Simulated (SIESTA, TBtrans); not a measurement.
# 5 atomic layers of AlP(001), P-terminated, between Pt(100) leads (relaxed at zero bias, lead layers held): electron transport

Aim: how much does the transmission of 5 atomic layers of AlP(001), P-terminated, between Pt(100) leads (relaxed at zero bias, lead layers held) hang on the level of theory, and what does each level cost? The current runs along the third cell vector; the first and last atoms are layers of the leads.

Program: SIESTA 5.4.2 and TBtrans 5.4.2. Level of theory: PBE, numerical atomic orbitals (DZP), PseudoDojo norm-conserving files converted to PSML; other levels are named step by step, in the first sound run; inputs show where later runs differ. Results are calculated unless marked as measured.

### 1. Set-up

The cell holds 31 atoms: 26 Pt, 3 P and 2 Al. Cell: a = 3.970 Å, b = 3.970 Å, c = 32.308 Å, α = 90.0°, β = 90.0°, γ = 90.0°. Regions: left electrode layer, 8 atoms (8 Pt); scattering region, 15 atoms (10 Pt, 3 P and 2 Al); right electrode layer, 8 atoms (8 Pt). The structure's axis is c.

### 2. Relaxing the channel

Contact distances set the coupling to the leads, so they are relaxed before any transport step; the lead layers are held so that they stay copies of the electrode cell.

RELAX.fdf reads:

```
SystemLabel RELAX
NumberOfAtoms 31
NumberOfSpecies 3
%block ChemicalSpeciesLabel
  1 78 Pt
  2 15 P
  3 13 Al
%endblock ChemicalSpeciesLabel
LatticeConstant 1.0 Ang
%block LatticeVectors
  3.970000 0.000000 0.000000
  0.000000 3.970000 0.000000
  0.000000 0.000000 32.308392
%endblock LatticeVectors
AtomicCoordinatesFormat Ang
%block AtomicCoordinatesAndAtomicSpecies
  0.000000 0.000000 0.992500 1
  1.985000 1.985000 0.992500 1
  1.985000 0.000000 2.977500 1
  0.000000 1.985000 2.977500 1
  0.000000 0.000000 4.962500 1
  1.985000 1.985000 4.962500 1
  1.985000 0.000000 6.947500 1
  0.000000 1.985000 6.947500 1
  0.000000 0.000000 8.932500 1
  1.985000 1.985000 8.932500 1
  1.985000 0.000000 10.917500 1
  0.000000 1.985000 10.917500 1
  0.000000 0.000000 12.453688 2
  1.985000 0.000000 13.807692 3
  1.985000 1.985000 15.161696 2
  0.000000 1.985000 16.515700 3
  0.000000 0.000000 17.869703 2
  1.985000 0.000000 19.405892 1
  0.000000 1.985000 19.405892 1
  0.000000 0.000000 21.390892 1
  1.985000 1.985000 21.390892 1
  1.985000 0.000000 23.375892 1
  0.000000 1.985000 23.375892 1
  0.000000 0.000000 25.360892 1
  1.985000 1.985000 25.360892 1
  1.985000 0.000000 27.345892 1
  0.000000 1.985000 27.345892 1
  0.000000 0.000000 29.330892 1
  1.985000 1.985000 29.330892 1
  1.985000 0.000000 31.315892 1
  0.000000 1.985000 31.315892 1
%endblock AtomicCoordinatesAndAtomicSpecies
XC.Functional GGA
XC.Authors PBE
PAO.BasisSize DZP
PAO.EnergyShift 0.01 Ry
PAO.SplitNorm 0.15
Mesh.Cutoff 200 Ry
ElectronicTemperature 1200 K
Spin non-polarized
MaxSCFIterations 100
SCF.MustConverge false
SCF.DM.Tolerance 0.001
SCF.H.Tolerance 0.01 eV
SCF.Mixer.Method Pulay
SCF.Mixer.Weight 0.1
SCF.Mixer.History 8
WriteMullikenPop 1
%block kgrid.MonkhorstPack
  4 0 0 0.0
  0 4 0 0.0
  0 0 1 0.0
%endblock kgrid.MonkhorstPack
Diag.ParallelOverK true
MD.TypeOfRun Broyden
MD.Steps 14
MD.MaxForceTol 0.1 eV/Ang
MD.MaxDispl 0.15 Ang
Geometry.Must.Converge false
WriteForces true
WriteMDXmol true
%block Geometry.Constraints
  atom [1 -- 8]
  atom [24 -- 31]
%endblock Geometry.Constraints
```

The run is started by

```
$ OMP_NUM_THREADS=1 mpirun -n 4 siesta RELAX.fdf > relax.out
```

Log:

```text
[set-up: chosen lines alone; mixer, timer, moment and ruler lines and repeats of a warning are left out throughout]
                           *  WELCOME TO SIESTA  *
reinit: Reading from file RELAX.fdf
reinit: System Label: RELAX
Semicore shell(s) with  8 electrons included in the valence for Pt
%block PAO.Basis                 # Define Basis set
# WARNING: This information might be incomplete!
Pt                    5                    # Species label, number of l-shells
 n=5   0   1                         # n, l, Nzeta
   2.496
   1.000
 n=6   0   2                         # n, l, Nzeta
   6.393      4.658
   1.000      1.000
 n=5   1   1                         # n, l, Nzeta
   2.949
   1.000
 n=6   1   1                         # n, l, Nzeta
   6.393
   1.000
 n=5   2   2                         # n, l, Nzeta
   4.859      3.270
   1.000      1.000
P                     2                    # Species label, number of l-shells
 n=3   0   2                         # n, l, Nzeta
   4.859      3.414
   1.000      1.000
 n=3   1   2 P   1                   # n, l, Nzeta, Polarization, NzetaPol
   6.081      4.321
   1.000      1.000
Al                    2                    # Species label, number of l-shells
 n=3   0   2                         # n, l, Nzeta
   6.130      4.449
   1.000      1.000
 n=3   1   2 P   1                   # n, l, Nzeta, Polarization, NzetaPol
   7.969      5.883
   1.000      1.000
%endblock PAO.Basis
siesta: System type = bulk
initatomlists: Number of atoms, orbitals, and projectors:     31   559   922
redata: Spin configuration                          = none
redata: Mesh Cutoff                                 =   200.0000 Ry
redata: Max. number of SCF Iter                     =      100
Total number of electrons:   489.000000
siesta: k-grid: Number of k-points = 11
  [ 1 -- 8 ]
  [ 24 -- 31 ]
                        Begin Broyden opt. move =      0
Attempting to read DM from file... Failed...
InitMesh: MESH = 36 x 36 x 288 = 373248
InitMesh: Mesh cutoff (required, used) =   200.000   219.612 Ry
[...]
iscf     Eharris(eV)        E_KS(eV)     FreeEng(eV)     dDmax    Ef(eV) dHmax(eV)
   scf:    1   -87976.497609   -91367.061189   -91368.574230  1.014681  0.171594281.053953
   scf:    2   289823.658953    27051.410715    27050.769484 40.623410  0.440119**********
   scf:    3   -88618.237968   -90994.528150   -90995.225525 40.885873 -0.976398180.485234
   scf:    4   -91430.427946   -92649.984563   -92651.079725  0.851270 -1.118795126.133727
   scf:    5   -92877.415912   -92875.618088   -92876.951232  0.351467 -1.328198 75.944505
   scf:    6   -91278.242559   -92607.827234   -92609.125760  0.324970 -1.331477141.988262
   scf:    7   -92591.598035   -92620.227855   -92621.534408  0.065475 -1.351291143.520305
   scf:    8   -90985.212877   -92627.779895   -92629.037995  0.437710 -1.836497132.271077
   scf:    9   -91780.431585   -92248.223546   -92249.386688  0.149620 -1.988970186.828923
   scf:   10   -92119.399609   -92191.348431   -92192.547991  0.104533 -2.080625194.123923
   scf:   11   -93227.539334   -93005.505604   -93006.915250  0.223022 -2.340297 49.132478
   scf:   12   -93033.451699   -93020.702864   -93022.132677  0.061330 -2.195896 40.004862
[... 94 or more further cycles, with the geometry moves between them ...]
   scf:   19   -93057.097727   -93057.097709   -93058.575929  0.000086 -2.433062  0.003921
SCF Convergence by DM+H criterion
max |DM_out - DM_in|         :     0.0000855125
max |H_out - H_in|      (eV) :     0.0039213879
SCF cycle converged after 19 iterations
[...]
siesta: E_KS(eV) =           -93057.0977
[...]
Max    0.202741    constrained
[...]
Begin Broyden opt. move =      4
[...]
InitMesh: MESH = 36 x 36 x 288 = 373248
InitMesh: Mesh cutoff (required, used) =   200.000   219.612 Ry
[...]
iscf     Eharris(eV)        E_KS(eV)     FreeEng(eV)     dDmax    Ef(eV) dHmax(eV)
   scf:    1   -93055.582711   -93056.526085   -93058.005690  0.011183 -2.437206  5.022156
   scf:    2   -46902.913453   -77705.624454   -77706.560452  3.367979 -0.616212799.306496
   scf:    3   -93540.744458   -93047.795268   -93049.237622  3.366243 -2.452461 16.912561
   scf:    4   -93043.304224   -93050.883710   -93052.344635  0.035670 -2.453366 16.850435
   scf:    5   -93058.315178   -93056.578086   -93058.054609  0.018517 -2.438963  4.831554
   scf:    6   -93057.114714   -93056.882861   -93058.360386  0.002408 -2.438482  3.205975
   scf:    7   -93056.971267   -93056.928422   -93058.406096  0.000603 -2.438402  2.848492
   scf:    8   -93056.902814   -93057.077445   -93058.556451  0.005698 -2.437324  1.027207
   scf:    9   -93057.106297   -93057.094507   -93058.573351  0.000668 -2.437439  0.553177
   scf:   10   -93057.103060   -93057.100854   -93058.579628  0.000629 -2.437523  0.117495
   scf:   11   -93057.101439   -93057.101284   -93058.579937  0.000208 -2.437578  0.008575
SCF Convergence by DM+H criterion
max |DM_out - DM_in|         :     0.0002077867
max |H_out - H_in|      (eV) :     0.0085745177
SCF cycle converged after 11 iterations
[...]
siesta: E_KS(eV) =           -93057.1013
[...]
Max    0.090325    constrained
[...]
outcoor: Relaxed atomic coordinates (Ang):
[...]
siesta: Final energy (eV):
siesta:  Band Struct. =  -15552.223378
siesta:       Kinetic =   26588.094613
siesta:       Hartree =  107049.848818
siesta:         Edftu =       0.000000
siesta:       Eso     =       0.000000
siesta:    Ext. field =       0.000000
siesta:         Exch. =  -15984.189527
siesta:         Corr. =   -1046.323295
siesta:     Bulk bias =       0.000000
siesta:   Exch.-corr. =  -17030.512823
siesta:  Ion-electron = -243952.466315
siesta:       Ion-ion =   34287.934422
siesta:       Ekinion =       0.000000
siesta: D3 dispersion =       0.000000
siesta:         Total =  -93057.101284
siesta:         Fermi =      -2.437578
siesta: Atomic forces (eV/Ang):
siesta:      1   -0.000000   -0.000000    0.048616
siesta:      2   -0.000000   -0.000000   -0.053643
siesta:      3    0.000000   -0.000000   -0.006246
siesta:      4    0.000000    0.000000    0.043160
siesta:      5   -0.000000    0.000000   -0.096099
siesta:      6    0.000000    0.000000    0.139558
siesta:      7    0.000000    0.000000   -0.011052
siesta:      8    0.000000   -0.000000   -0.179133
siesta:      9    0.000000    0.000000    0.037034
siesta:     10   -0.000000   -0.000000    0.019859
siesta:     11   -0.000000    0.000000    0.090325
siesta:     12   -0.000000   -0.000000    0.088688
siesta:     13    0.000000    0.000000    0.041742
siesta:     14    0.000000   -0.000000   -0.000922
siesta:     15    0.000000    0.000000   -0.001213
siesta:     16   -0.000000   -0.000000    0.003081
siesta:     17   -0.000000    0.000000   -0.029040
siesta:     18   -0.000000    0.000000   -0.084494
siesta:     19    0.000000    0.000000   -0.054609
siesta:     20   -0.000000   -0.000000   -0.033384
siesta:     21   -0.000000    0.000000    0.005166
siesta:     22   -0.000000   -0.000000   -0.048370
siesta:     23    0.000000    0.000000   -0.062157
siesta:     24   -0.000000   -0.000000    0.201091
siesta:     25   -0.000000    0.000000   -0.036053
siesta:     26   -0.000000   -0.000000   -0.052715
siesta:     27    0.000000    0.000000    0.004047
siesta:     28   -0.000000    0.000000   -0.051258
siesta:     29    0.000000   -0.000000    0.051288
siesta:     30   -0.000000    0.000000    0.008117
siesta:     31    0.000000   -0.000000    0.003095
siesta: ----------------------------------------
siesta:    Tot    0.000000    0.000001   -0.015519
[...]
WARNING: BASIS_ENTHALPY and BASIS_HARRIS_ENTHALPY files are deprecated. They will be removed in future releases.
[...]
Mulliken Atomic Populations:
Atom #   charge [q] valence [e]  Species
     1    -0.000439   18.000439  Pt
     2     0.000434   17.999566  Pt
     3     0.000307   17.999693  Pt
     4    -0.000491   18.000491  Pt
     5     0.001763   17.998237  Pt
     6    -0.002857   18.002857  Pt
     7    -0.005216   18.005216  Pt
     8    -0.003468   18.003468  Pt
     9    -0.031451   18.031451  Pt
    10    -0.028950   18.028950  Pt
    11     0.058606   17.941394  Pt
    12     0.014534   17.985466  Pt
    13     0.177933    4.822067  P
    14    -0.418605    3.418605  Al
    15     0.476514    4.523486  P
    16    -0.418363    3.418363  Al
    17     0.176979    4.823021  P
    18     0.013743   17.986257  Pt
    19     0.057591   17.942409  Pt
    20    -0.029259   18.029259  Pt
    21    -0.025724   18.025724  Pt
    22    -0.004783   18.004783  Pt
    23    -0.006599   18.006599  Pt
    24     0.000461   17.999539  Pt
    25    -0.003790   18.003790  Pt
    26     0.000376   17.999624  Pt
    27     0.001242   17.998758  Pt
    28    -0.000570   18.000570  Pt
    29     0.000313   17.999687  Pt
    30    -0.000101   18.000101  Pt
    31    -0.000128   18.000128  Pt
--------------------
 Total    -0.000000
[...]
Job completed
Job completed
```

It took 5.8 min on 4 MPI ranks of Arm Neoverse V1, shared host; peak memory 1.2 GiB.

Relaxation path:

| step | energy less that of the first step (eV) |
| --- | --- |
| 1 | 0.0000 |
| 2 | -0.1743 |
| 3 | -0.3306 |
| 4 | -0.3493 |

The atoms that moved most (Å):

| atom | dx | dy | dz | length |
| --- | --- | --- | --- | --- |
| Pt18 | 0.000 | 0.000 | -0.111 | 0.111 |
| Pt12 | 0.000 | 0.000 | 0.110 | 0.110 |
| P17 | 0.000 | 0.000 | 0.078 | 0.078 |
| P13 | 0.000 | 0.000 | -0.077 | 0.077 |
| Pt19 | 0.000 | 0.000 | -0.047 | 0.047 |
| Pt11 | 0.000 | 0.000 | 0.046 | 0.046 |
| Pt21 | 0.000 | 0.000 | 0.040 | 0.040 |
| Pt10 | 0.000 | 0.000 | -0.033 | 0.033 |

Final coordinates:

```cif
data_structure
_symmetry_space_group_name_H-M 'P 1'
_symmetry_Int_Tables_number 1
_cell_length_a 3.9700
_cell_length_b 3.9700
_cell_length_c 32.3084
_cell_angle_alpha 90.000
_cell_angle_beta 90.000
_cell_angle_gamma 90.000
_cell_volume 509.21
loop_
_atom_site_label
_atom_site_type_symbol
_atom_site_fract_x
_atom_site_fract_y
_atom_site_fract_z
_atom_site_occupancy
Pt1 Pt 0.00000 0.00000 0.03072 1
Pt2 Pt 0.50000 0.50000 0.03072 1
Pt3 Pt 0.50000 0.00000 0.09216 1
Pt4 Pt 0.00000 0.50000 0.09216 1
Pt5 Pt 0.00000 0.00000 0.15360 1
Pt6 Pt 0.50000 0.50000 0.15360 1
Pt7 Pt 0.50000 0.00000 0.21504 1
Pt8 Pt 0.00000 0.50000 0.21504 1
Pt9 Pt 0.00000 0.00000 0.27729 1
Pt10 Pt 0.50000 0.50000 0.27546 1
Pt11 Pt 0.50000 0.00000 0.33934 1
Pt12 Pt 0.00000 0.50000 0.34133 1
P13 P 0.00000 0.00000 0.38307 1
Al14 Al 0.50000 0.00000 0.42684 1
P15 P 0.50000 0.50000 0.46928 1
Al16 Al 0.00000 0.50000 0.51170 1
P17 P 0.00000 0.00000 0.55550 1
Pt18 Pt 0.50000 0.00000 0.59722 1
Pt19 Pt 0.00000 0.50000 0.59920 1
Pt20 Pt 0.00000 0.00000 0.66140 1
Pt21 Pt 0.50000 0.50000 0.66331 1
Pt22 Pt 0.50000 0.00000 0.72413 1
Pt23 Pt 0.00000 0.50000 0.72368 1
Pt24 Pt 0.00000 0.00000 0.78496 1
Pt25 Pt 0.50000 0.50000 0.78496 1
Pt26 Pt 0.50000 0.00000 0.84640 1
Pt27 Pt 0.00000 0.50000 0.84640 1
Pt28 Pt 0.00000 0.00000 0.90784 1
Pt29 Pt 0.50000 0.50000 0.90784 1
Pt30 Pt 0.50000 0.00000 0.96928 1
Pt31 Pt 0.00000 0.50000 0.96928 1
```

This step gave:

```yaml
free_energy: -93058.5799 eV
fermi_energy: -2.438 eV
orbitals: 559
largest_force_component_on_a_free_atom: 0.09033 eV/Å
geometry_steps: 5
```

The path lists 4 of the run's 5 geometries; the energy of the last one is missing from the table. From the first geometry to the last the energy changes by -0.353 eV.

### 3. Bulk run of the lead

This step: PBE, numerical atomic orbitals (DZP), PseudoDojo norm-conserving files converted to PSML; periodic bulk run (SIESTA 5.4.2).

System of this step: principal layer of the lead. The cell holds 8 atoms: 8 Pt. Its edges and angles: a = 3.970 Å, b = 3.970 Å, c = 7.940 Å, α = 90.0°, β = 90.0°, γ = 90.0°. The structure's axis is c.

The half-infinite leads enter through self-energies, which come from the Hamiltonian of one bulk principal layer. This run also gives the lead's Fermi level, to which the junction is matched.

ELEC.fdf reads:

```
SystemLabel ELEC
NumberOfAtoms 8
NumberOfSpecies 3
%block ChemicalSpeciesLabel
  1 78 Pt
  2 15 P
  3 13 Al
%endblock ChemicalSpeciesLabel
LatticeConstant 1.0 Ang
%block LatticeVectors
  3.970000 0.000000 0.000000
  0.000000 3.970000 0.000000
  0.000000 0.000000 7.940000
%endblock LatticeVectors
AtomicCoordinatesFormat Ang
%block AtomicCoordinatesAndAtomicSpecies
  0.000000 0.000000 0.992500 1
  1.985000 1.985000 0.992500 1
  1.985000 0.000000 2.977500 1
  0.000000 1.985000 2.977500 1
  0.000000 0.000000 4.962500 1
  1.985000 1.985000 4.962500 1
  1.985000 0.000000 6.947500 1
  0.000000 1.985000 6.947500 1
%endblock AtomicCoordinatesAndAtomicSpecies
XC.Functional GGA
XC.Authors PBE
PAO.BasisSize DZP
PAO.EnergyShift 0.01 Ry
PAO.SplitNorm 0.15
Mesh.Cutoff 300 Ry
ElectronicTemperature 300 K
Spin non-polarized
MaxSCFIterations 200
SCF.MustConverge true
SCF.DM.Tolerance 0.0001
SCF.H.Tolerance 0.001 eV
SCF.Mixer.Method Pulay
SCF.Mixer.Weight 0.05
SCF.Mixer.History 10
WriteMullikenPop 1
%block kgrid.MonkhorstPack
  8 0 0 0.0
  0 8 0 0.0
  0 0 12 0.0
%endblock kgrid.MonkhorstPack
Diag.ParallelOverK true
TS.HS.Save true
TS.DE.Save true
```

The run is started by

```
$ OMP_NUM_THREADS=1 mpirun -n 4 siesta ELEC.fdf > periodic.lead.out
```

Log:

```text
[set-up: chosen lines alone; mixer, timer, moment and ruler lines and repeats of a warning are left out throughout]
                           *  WELCOME TO SIESTA  *
reinit: Reading from file ELEC.fdf
reinit: System Label: ELEC
Semicore shell(s) with  8 electrons included in the valence for Pt
%block PAO.Basis                 # Define Basis set
# WARNING: This information might be incomplete!
Pt                    5                    # Species label, number of l-shells
 n=5   0   1                         # n, l, Nzeta
   2.496
   1.000
 n=6   0   2                         # n, l, Nzeta
   6.393      4.658
   1.000      1.000
 n=5   1   1                         # n, l, Nzeta
   2.949
   1.000
 n=6   1   1                         # n, l, Nzeta
   6.393
   1.000
 n=5   2   2                         # n, l, Nzeta
   4.859      3.270
   1.000      1.000
P                     2                    # Species label, number of l-shells
 n=3   0   2                         # n, l, Nzeta
   4.859      3.414
   1.000      1.000
 n=3   1   2 P   1                   # n, l, Nzeta, Polarization, NzetaPol
   6.081      4.321
   1.000      1.000
Al                    2                    # Species label, number of l-shells
 n=3   0   2                         # n, l, Nzeta
   6.130      4.449
   1.000      1.000
 n=3   1   2 P   1                   # n, l, Nzeta, Polarization, NzetaPol
   7.969      5.883
   1.000      1.000
%endblock PAO.Basis
siesta: System type = bulk
initatomlists: Number of atoms, orbitals, and projectors:      8   152   256
redata: Spin configuration                          = none
redata: Mesh Cutoff                                 =   300.0000 Ry
redata: Max. number of SCF Iter                     =      200
Total number of electrons:   144.000000
siesta: k-grid: Number of k-points = 424
Attempting to read DM from file... Failed...
InitMesh: MESH = 48 x 48 x 90 = 207360
InitMesh: Mesh cutoff (required, used) =   300.000   355.096 Ry
[...]
iscf     Eharris(eV)        E_KS(eV)     FreeEng(eV)     dDmax    Ef(eV) dHmax(eV)
   scf:    1   -28371.127373   -28402.120645   -28402.149347  1.024533  0.466691  9.488851
   scf:    2   -28409.007988   -28405.614736   -28405.644278  0.077536  0.211273  8.510720
   scf:    3   -28426.274392   -28419.865586   -28419.902505  0.588561 -2.044163  0.101860
   scf:    4   -28419.871325   -28419.872344   -28419.909075  0.014690 -1.982768  0.155258
   scf:    5   -28419.874592   -28419.873744   -28419.911260  0.011533 -2.054573  0.011317
   scf:    6   -28419.873745   -28419.873745   -28419.911264  0.000118 -2.055221  0.009503
   scf:    7   -28419.873738   -28419.873744   -28419.911273  0.000676 -2.060501  0.000355
mix: Pulay -- inversion failed, > SVD [rank/size] 3 / 6
   scf:    8   -28419.873744   -28419.873744   -28419.911273  0.000019 -2.060435  0.000077
SCF Convergence by DM+H criterion
max |DM_out - DM_in|         :     0.0000192685
max |H_out - H_in|      (eV) :     0.0000774598
SCF cycle converged after 8 iterations
[...]
siesta: E_KS(eV) =           -28419.8737
[...]
Max    0.005025    constrained
[...]
siesta: Final energy (eV):
siesta:  Band Struct. =   -4672.665857
siesta:       Kinetic =    8100.713363
siesta:       Hartree =    4254.473955
siesta:         Edftu =       0.000000
siesta:       Eso     =       0.000000
siesta:    Ext. field =       0.000000
siesta:         Exch. =   -4855.865259
siesta:         Corr. =    -313.940213
siesta:     Bulk bias =       0.000000
siesta:   Exch.-corr. =   -5169.805471
siesta:  Ion-electron =  -17576.542011
siesta:       Ion-ion =  -18028.713579
siesta:       Ekinion =       0.000000
siesta: D3 dispersion =       0.000000
siesta:         Total =  -28419.873744
siesta:         Fermi =      -2.060435
[...]
WARNING: BASIS_ENTHALPY and BASIS_HARRIS_ENTHALPY files are deprecated. They will be removed in future releases.
[...]
Mulliken Atomic Populations:
Atom #   charge [q] valence [e]  Species
     1     0.000000   18.000000  Pt
     2    -0.000000   18.000000  Pt
     3     0.000000   18.000000  Pt
     4    -0.000000   18.000000  Pt
     5     0.000000   18.000000  Pt
     6    -0.000000   18.000000  Pt
     7     0.000000   18.000000  Pt
     8    -0.000000   18.000000  Pt
--------------------
 Total     0.000000
[...]
Job completed
Job completed
```

Run time: 24 s. Hardware: 4 MPI ranks; peak memory 0.82 GiB.

Numbers from this step:

- free energy: -28419.9113 eV
- Fermi energy: -2.060 eV
- orbitals: 152
- largest coupling past the next principal layer: 0 eV

SIESTA lists orbital radii in bohr. The longest on the lead's atoms, 6.39 bohr, is 3.38 Å, so two such orbitals overlap up to 6.77 Å; the nearest atoms of layers two apart are 10.12 Å apart. The projectors of the pseudopotentials let the Hamiltonian reach a little farther than the overlap.

The open system couples each principal layer to its neighbours alone. The stored Hamiltonian has no element past the next layer.

(Part 1 of 3 ends here.)

[Logs are printed without paths, hosts, clocks, repeated set-up lines and the standing remarks that a program may print on its own settings, such as how far it seeks lower states.]

[Hosts, paths, dates, database ids (printed as entryN), source tags and the programs' standing remarks are cut or masked in the printed files.]

[The hand estimate by Mott's formula is printed only where it lies within 25 % of the full integral.]
